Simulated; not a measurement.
# The stack of 2H-WSSe under blue phosphorene, upper layer turned by 180° between two gates

Aim: screening and gap of the neutral stack of 2H-WSSe under blue phosphorene, upper layer turned by 180° between oppositely charged gates.

Main program and level: unnamed code; plane-wave DFT, PBE-D3(BJ), built-in PAW.

Report form: the programs' logs are mostly left out.

## Step 1: Set-up

The cell holds 5 atoms: 1 Se, 1 W, 1 S and 2 P. Cell: a = 3.265 Å, b = 3.265 Å, c = 25.945 Å, α = 90.0°, β = 90.0°, γ = 120.0°. Regions: layer 1: 2H-WSSe, 3 atoms (1 Se, 1 W and 1 S); layer 2: blue phosphorene, 2 atoms (2 P). Vacuum lies along c.

## Step 2: Relaxation

The starting cell is a guess, so the in-plane lattice and the atoms are relaxed first, with the slab cut off from its images along the normal. The program lengthens the vector along the normal by itself, so c and the volume that it reports differ from the typed ones.

Contents of input.yaml:

```yaml
crystal:
  lattice:
    - [3.265, 0.0, 0.0]
    - [-1.6325, 2.8275729434, 0.0]
    - [0.0, 0.0, 25.9448128084]
  atoms:
    - { symbol: Se, position: [0.3333333333, 0.6666666667, 0.3468901497] }
    - { symbol: W, position: [0.0, 0.0, 0.4205356969] }
    - { symbol: S, position: [0.3333333333, 0.6666666667, 0.4858317114] }
    - { symbol: P, position: [0.6666666667, 0.3333333333, 0.6053160963] }
    - { symbol: P, position: [0.0, 0.0, 0.6531098503] }
  periodic: [true, true, false]
kpoints:
  mp_grid: { grid: [12, 12, 1] }
hamiltonian:
  xc: pbe
  dispersion: d3bj
scf:
  occupations: { method: fermi_dirac, width: 0.05 }
  convergence: { dr2_threshold: 1.0e-09 }
relax:
  f_tol: 0.004
  max_steps: 90
  cell: {}
output:
  write_potential: true
  write_density: true
  volumetric_format: npy
```

Run with:

```sh
dft run input.yaml --threads 4 --pin off --max-ram 6144MiB --backend cpu --events-out ev --progress --plain --runs-dir out
```

It took 48 s on 4 threads of Arm Neoverse V2, shared host; peak memory 0.75 GiB.

Step by step:

```
step  energy less that of the first step (eV)  largest force component (eV/Å)  volume (Å³)
   1                                   0.0000                          2.7414       366.42
   2                                  -0.5424                          0.8701       362.87
   3                                  -0.5627                          0.2328       358.30
   4                                  -0.5656                          0.0607       359.97
   5                                  -0.5660                          0.0220       359.79
   6                                  -0.5660                          0.0084       359.73
   7                                  -0.5660                          0.0002       359.72
  8*                                  -0.5657                          0.0002       359.72
```

Relaxation steps marked * repeat the geometry before them on a plane-wave basis chosen anew for their cell, so energy and pressure can jump there.

The run keeps the 6 symmetry operations that it works with, so distortions that break them were not tested.

```
cell as run  before  after  change
      a (Å)   3.265  3.235  -0.9 %
      b (Å)   3.265  3.235  -0.9 %
```

The atoms that moved most (Å, along periodic axes as changes of fractional coordinates times the final cell, across vacuum about the mean position):

```
atom     dx     dy      dz  length
 Se1  0.000  0.000   0.279   0.279
  P4  0.000  0.000  -0.145   0.145
  P5  0.000  0.000  -0.139   0.139
  W2  0.000  0.000   0.082   0.082
  S3  0.000  0.000  -0.077   0.077
```

The relaxed structure:

```xyz
5
Lattice="3.2350 0.0000 0.0000 -1.6175 2.8016 0.0000 0.0000 0.0000 39.6896" Properties=species:S:1:pos:R:3
Se    0.0000    1.8677    9.2793
W     0.0000    0.0000   10.9930
S     0.0000    1.8677   12.5277
P     1.6175    0.9339   15.5594
P     0.0000    0.0000   16.8058
```

The lattice constant a goes from 3.265 to 3.235 Å.

## Step 3: Gated layer, displacement field 0

The slab is cut off from its images along the normal. Two sheets of opposite charge stand for the gates, so the stack stays neutral in a displacement field; barriers ahead of the sheets keep electrons from leaking to them. The uncharged case sets the zero.

The cell differs from the one that the last finished run ended in (c 39.690 → 45.427 Å).

Contents of input.yaml:

```yaml
crystal:
  lattice:
    - [3.2350368423, 0.0, 0.0]
    - [-1.6175184211, 2.8016240876, 0.0]
    - [0.0, 0.0, 45.4265331153]
  atoms:
    - { symbol: Se, position: [0.3333333333, 0.6666666667, 0.417157082] }
    - { symbol: W, position: [0.0, 0.0, 0.4548829214] }
    - { symbol: S, position: [0.3333333333, 0.6666666667, 0.4886674646] }
    - { symbol: P, position: [0.6666666667, 0.3333333333, 0.5554049992] }
    - { symbol: P, position: [0.0, 0.0, 0.582842918] }
  periodic: [true, true, false]
  symmetry: { detect: true }
kpoints:
  mp_grid: { grid: [54, 54, 1] }
  band_path:
    path: [[0, 0, 0], [0.5, 0, 0], [0.33333333, 0.33333333, 0], [0, 0, 0]]
    npoints: 16
hamiltonian:
  xc: pbe
  dispersion: d3bj
scf:
  occupations: { method: fermi_dirac, width: 0.02585 }
  convergence: { dr2_threshold: 1.0e-10 }
output:
  forces: true
  eigenvalues: true
  dos: { projected: true, e_range: [-3, 3], de: 0.01 }
  write_potential: true
  write_density: true
  volumetric_format: npy
  elf: true
external_charges:
  - { charge: 0, barrier: 10, axis: 3, height: 29.977, sigma: 0.25 }
  - { charge: 0, barrier: 10, axis: 3, height: 15.45, sigma: 0.25 }
```

Elapsed: 2.3 min, on 4 threads; peak memory 2.4 GiB; 9.3 min of CPU time.

Numbers from this step:

```yaml
gap_on_the_k_mesh: 1.070 eV
gap_along_the_path: 1.070 eV
smallest_direct_gap_along_the_path: 1.651 eV
gap_the_smaller_of_path_and_mesh: 1.070 eV
potential_beyond_the_upper_barrier_and_gate_less_the_barrier_from_the_fermi_level: 4.703 eV
```

Running mean over a fixed 2.7 Å (it still follows the layers) of the planar mean; beyond a gate it holds the 10 eV model barrier. Electron's electrostatic potential energy less the Fermi level against z:

```
z (Å)  electron's electrostatic potential energy less the Fermi level (eV)
    4                                                                 14.0
    5                                                                 14.0
    6                                                                 14.0
    7                                                                 14.0
    8                                                                 14.0
    9                                                                 14.0
   10                                                                 14.0
   11                                                                 14.0
   12                                                                 14.0
   13                                                                 14.0
   14                                                                 13.8
   15                                                                 10.7
   16                                                                 6.96
   17                                                                 3.03
   18                                                               -0.694
   19                                                                -5.35
   20                                                                -10.5
   21                                                                -11.3
   22                                                                -7.62
   23                                                                -1.81
   24                                                                -1.75
   25                                                                -6.53
   26                                                                -10.0
   27                                                                -4.64
   28                                                                 1.51
   29                                                                 5.89
   30                                                                 9.78
   31                                                                 13.4
   32                                                                 14.7
   33                                                                 14.7
   34                                                                 14.7
   35                                                                 14.7
   36                                                                 14.7
   37                                                                 14.7
   38                                                                 14.7
   39                                                                 14.7
   40                                                                 14.7
   41                                                                 14.7
```

The density of states has structure finer than the step of the table below, so its rows give means over 0.2 eV, whole bins alone (the curve runs from -3 to 2.26 eV). Peaks (eV: height): -1.80: 11.4, -1.57: 6.18, 1.54: 8.26, 1.66: 8.55, 1.84: 8.62, 2.05: 6.08, 2.19: 7.33.

Density of states against energy, zero at the Fermi level of the run, which the smearing sets inside the gap; means over each step:

```
energy (eV)  density of states (states/eV a cell)
       -2.8                                  3.96
       -2.6                                  4.62
       -2.4                                  4.02
       -2.2                                  2.57
       -2.0                                  2.50
       -1.8                                  4.64
       -1.6                                  2.96
       -1.4                                  2.91
       -1.2                                  1.96
       -1.0                                 0.872
       -0.8                                 0.483
       -0.6                                 0.437
       -0.4                                     0
       -0.2                                     0
        0.0                                     0
        0.2                                     0
        0.4                                     0
        0.6                                 0.825
        0.8                                  1.67
        1.0                                  3.85
        1.2                                  3.65
        1.4                                  3.24
        1.6                                  6.87
        1.8                                  5.51
        2.0                                  4.44
```

Projected DOS per atom over height of the atomic layer and energy from the Fermi level. Layers: Se W S P P from below.

Values in states/eV, 22 rows by 5 columns, each cell a mean:
```
0.62 2.32 0.57 0.52 0.53
0.43 2.45 0.93 0.50 0.51
0.81 3.05 0.51 0.76 0.74
0.53 1.61 0.23 0.52 0.52
0.61 1.59 0.24 0.44 0.45
0.50 1.32 0.22 0.51 0.52
0.02 0.12 0.02 0.47 0.47
0.00 0.01 0.00 0.04 0.04
0.00 0.00 0.00 0.00 0.00
0.00 0.00 0.00 0.00 0.00
0.00 0.00 0.00 0.00 0.00
0.00 0.08 0.06 0.03 0.03
0.01 0.18 0.14 0.08 0.07
0.04 0.34 0.17 0.13 0.12
0.13 0.76 0.27 0.44 0.42
0.32 1.23 0.39 0.64 0.62
0.36 1.35 0.40 0.55 0.56
0.39 1.28 0.29 0.70 0.72
0.51 0.53 0.34 0.53 0.54
1.23 0.89 0.60 0.61 0.65
1.29 0.91 0.59 0.69 0.72
1.37 0.79 1.05 0.36 0.41
```
Columns: height of the atomic layer (Å) from 18.9 to 26.5 (not evenly spaced); rows upwards: energy from the Fermi level (eV) from -2.98 to 2.22.

Electronic bands along the path, in eV, zero at the Fermi level of the run, which the smearing sets inside the gap:

```
  point  band 20  band 21  band 22  band 23  band 24  band 25  band 26  band 27
      Γ    -1.95    -1.41    -1.41    -0.53     1.94     1.94     2.21     2.21
halfway    -2.79    -2.56    -1.95    -1.24     0.86     1.22     1.53     2.22
      M    -3.40    -2.67    -1.98    -1.84     0.66     1.71     1.76     2.09
halfway    -3.70    -3.28    -2.66    -1.32     1.33     1.49     2.31     2.61
      K    -3.40    -3.24    -3.18    -0.97     0.68     0.77     2.07     2.84
halfway    -3.06    -2.46    -1.76    -1.34     0.89     1.59     1.91     2.41
      Γ    -1.95    -1.41    -1.41    -0.53     1.94     1.94     2.21     2.21
```

Valence density in the ca plane at fractional y = 0.667, with atoms of Se and S within 0.2 Å of it. It is the smooth field of the valence electrons, not physical close to the nuclei.

Values in e/Å³, 5 rows by 16 columns, each cell a mean:
```
 0  0  0  0  0  1  0  0  0  0  1  0  0  0  0  0
 0  0  0  0  0  0  0  0  0  0  0  0  0  0  0  0
 0  0  1  8  1  0  1  1  0  0  0  0  0  0  0  0
 0  0  1 15  1  0  1  1  0  0  0  0  0  0  0  0
 0  0  0  1  0  0  1  0  0  0  0  0  0  0  0  0
```
Columns run along c (16.0 Å, from fractional 0.35 to 0.70 of the cell), rows up along a (3.2 Å). Atoms in or near the plane, at fractional coordinates: Se at (0.42, 0.33), S at (0.49, 0.33).

Electrostatic potential energy in the ca plane at fractional y = 0.667, with atoms of Se and S within 0.2 Å of it. With pseudopotentials it is smooth inside the atoms' cores, unlike the true potential.

Ten even steps from '0' (-31 eV) to '9' (10 eV), each cell a mean:
```
87777776666542235666777765444445677777789999
87777777666542235667777765444445677777789999
87777776544554445555677765555556677777789999
87777764221355554101567776666666777777789999
87777752343146651000267776666667777777789999
87777752343146651000267777666667777777789999
87777763121255553000467776666666777777789999
87777766434554445445677766555556677777789999
```
Columns run along c (16.0 Å, from fractional 0.35 to 0.70 of the cell; values clipped at the 3rd and 97th percentile), rows up along a (3.2 Å). Atoms in or near the plane, at fractional coordinates: Se at (0.42, 0.33), S at (0.49, 0.33).

ELF in the ca plane at fractional y = 0.667, with atoms of Se and S within 0.2 Å of it. It is the smooth field of the valence electrons, not physical close to the nuclei.

Ten even steps from '0' (0.00) to '9' (0.91), each cell a mean:
```
00000000000012234312321332100268889988875310
00000000000001233212321222100378889988875310
00000000001356777632224677630146667766653100
00000000024789877763237888982012333332211000
00000000136899734663247525995000000000000000
00000000136899723663247414996100000000000000
00000000025799877763247878983001222222210000
00000000001467777642225788741135566665543100
```
Columns run along c (16.0 Å, from fractional 0.30 to 0.65 of the cell), rows up along a (3.2 Å). Atoms in or near the plane, at fractional coordinates: Se at (0.42, 0.33), S at (0.49, 0.33).

The gap, the smaller of path and mesh, is 1.070 eV.

## Step 4: Gated layer, displacement field 0.543 V/nm

input.yaml: that of step 3 with these lines changed.

```diff
@@ -27,3 +27,2 @@
   eigenvalues: true
-  dos: { projected: true, e_range: [-3, 3], de: 0.01 }
   write_potential: true
@@ -31,5 +30,6 @@
   volumetric_format: npy
-  elf: true
 external_charges:
   - { charge: 0, barrier: 10, axis: 3, height: 29.977, sigma: 0.25 }
+  - { charge: -0.002719, axis: 3, height: 31.477, sigma: 0.5 }
   - { charge: 0, barrier: 10, axis: 3, height: 15.45, sigma: 0.25 }
+  - { charge: 0.002719, axis: 3, height: 13.95, sigma: 0.5 }
```

Wall time 2.4 min (4 threads); peak memory 2.4 GiB.

This step gave:

```yaml
gap_on_the_k_mesh: 1.092 eV
gap_along_the_path: 1.091 eV
smallest_direct_gap_along_the_path: 1.690 eV
gap_the_smaller_of_path_and_mesh: 1.091 eV
potential_beyond_the_upper_barrier_and_gate_less_the_barrier_from_the_fermi_level: 4.920 eV
```

The electronic bands at the labelled points (eV, zero at the Fermi level of the run, which the smearing sets inside the gap):

```
  point  band 20  band 21  band 22  band 23  band 24  band 25  band 26  band 27
      Γ    -1.95    -1.40    -1.40    -0.54     1.91     1.91     2.18     2.18
halfway    -2.80    -2.59    -1.97    -1.24     0.87     1.20     1.51     2.20
      M    -3.42    -2.68    -2.01    -1.86     0.67     1.68     1.76     2.07
halfway    -3.73    -3.30    -2.66    -1.34     1.32     1.49     2.28     2.59
      K    -3.42    -3.23    -3.16    -1.00     0.69     0.75     2.05     2.81
halfway    -3.09    -2.48    -1.78    -1.33     0.86     1.57     1.89     2.41
      Γ    -1.95    -1.40    -1.40    -0.54     1.91     1.91     2.18     2.18
```

The gap, the smaller of path and mesh, is 1.091 eV.

## Step 5: Gated layer, displacement field 1.09 V/nm

input.yaml: that of step 4 with these lines changed.

```diff
@@ -32,4 +32,4 @@
   - { charge: 0, barrier: 10, axis: 3, height: 29.977, sigma: 0.25 }
-  - { charge: -0.002719, axis: 3, height: 31.477, sigma: 0.5 }
+  - { charge: -0.005438, axis: 3, height: 31.477, sigma: 0.5 }
   - { charge: 0, barrier: 10, axis: 3, height: 15.45, sigma: 0.25 }
-  - { charge: 0.002719, axis: 3, height: 13.95, sigma: 0.5 }
+  - { charge: 0.005438, axis: 3, height: 13.95, sigma: 0.5 }
```

Run time: 2.5 min. Hardware: 4 threads; peak memory 2.4 GiB.

Electronic bands along the path, in eV, zero at the Fermi level of the run, which the smearing sets inside the gap:

```
  point  band 20  band 21  band 22  band 23  band 24  band 25  band 26  band 27
      Γ    -1.96    -1.39    -1.39    -0.55     1.89     1.89     2.15     2.15
halfway    -2.79    -2.62    -1.99    -1.23     0.87     1.18     1.48     2.18
      M    -3.43    -2.68    -2.04    -1.88     0.69     1.65     1.76     2.05
halfway    -3.76    -3.31    -2.65    -1.37     1.30     1.49     2.26     2.57
      K    -3.45    -3.22    -3.15    -1.02     0.70     0.72     2.02     2.79
halfway    -3.11    -2.51    -1.81    -1.33     0.83     1.54     1.88     2.41
      Γ    -1.96    -1.39    -1.39    -0.55     1.89     1.89     2.15     2.15
```

The gap, the smaller of path and mesh, is 1.111 eV.

## Step 6: Gated layer, displacement field 2.17 V/nm

input.yaml: that of step 5 with these lines changed.

```diff
@@ -27,2 +27,3 @@
   eigenvalues: true
+  dos: { projected: true, e_range: [-3, 3], de: 0.01 }
   write_potential: true
@@ -30,6 +31,7 @@
   volumetric_format: npy
+  elf: true
 external_charges:
   - { charge: 0, barrier: 10, axis: 3, height: 29.977, sigma: 0.25 }
-  - { charge: -0.005438, axis: 3, height: 31.477, sigma: 0.5 }
+  - { charge: -0.010876, axis: 3, height: 31.477, sigma: 0.5 }
   - { charge: 0, barrier: 10, axis: 3, height: 15.45, sigma: 0.25 }
-  - { charge: 0.005438, axis: 3, height: 13.95, sigma: 0.5 }
+  - { charge: 0.010876, axis: 3, height: 13.95, sigma: 0.5 }
```

Run time: 2.9 min. Hardware: 4 threads; peak memory 2.4 GiB; 12 min of CPU time.

The density of states has structure finer than the step of the table below, so its rows give means over 0.2 eV, whole bins alone (the curve runs from -3 to 2.29 eV). Peaks (eV: height): -2.67: 6.16, -1.84: 12.0, -1.62: 5.96, 1.44: 8.48, 1.77: 8.65, 2.01: 10.7, 2.07: 6.14.

The density of states by energy, zero at the Fermi level of the run, which the smearing sets inside the gap; means over each step:

energy (eV), density of states (states/eV a cell) and a bar:
```
     -2.8        3.4 ##################
     -2.6        4.6 ########################
     -2.4        3.6 ###################
     -2.2        2.4 #############
     -2.0        3.1 ################
     -1.8        4.2 ######################
     -1.6        3.3 #################
     -1.4        2.5 #############
     -1.2        2.0 ###########
     -1.0        0.7 ####
     -0.8        0.5 ###
     -0.6        0.4 ##
     -0.4        0.0 
     -0.2        0.0 
      0.0        0.0 
      0.2        0.0 
      0.4        0.0 
      0.6        0.6 ###
      0.8        3.3 #################
      1.0        3.6 ###################
      1.2        3.2 #################
      1.4        4.8 #########################
      1.6        5.7 ##############################
      1.8        5.6 ##############################
      2.0        4.9 ##########################
```

The gap, the smaller of path and mesh, is 1.149 eV.

## Step 7: Gated layer, displacement field 4.34 V/nm

input.yaml: that of step 6 with these lines changed.

```diff
@@ -34,4 +34,4 @@
   - { charge: 0, barrier: 10, axis: 3, height: 29.977, sigma: 0.25 }
-  - { charge: -0.010876, axis: 3, height: 31.477, sigma: 0.5 }
+  - { charge: -0.021752, axis: 3, height: 31.477, sigma: 0.5 }
   - { charge: 0, barrier: 10, axis: 3, height: 15.45, sigma: 0.25 }
-  - { charge: 0.010876, axis: 3, height: 13.95, sigma: 0.5 }
+  - { charge: 0.021752, axis: 3, height: 13.95, sigma: 0.5 }
```

Run time: 2.8 min. Hardware: 4 threads; peak memory 2.4 GiB.

The gap, the smaller of path and mesh, is 1.172 eV.

(Continued in part 2 of 2.)

[Logs are printed without paths, hosts, clocks, repeated set-up lines and the standing remarks that a program may print on its own settings, such as how far it seeks lower states.]

[Hosts, paths, dates, database ids (printed as entryN), source tags and the programs' standing remarks are cut or masked in the printed files.]

[Maps of the electrostatic potential energy from the program leave out the sawtooth potential of an applied field or a dipole correction, so their vacuum need not be flat; planar profiles and work functions include it.]

[The density of states shown here was stored with 400 of the rows of the run's finer table, so its peaks can read low, often by over a quarter, or be missed, and its means over a window can be off by a tenth or more.]
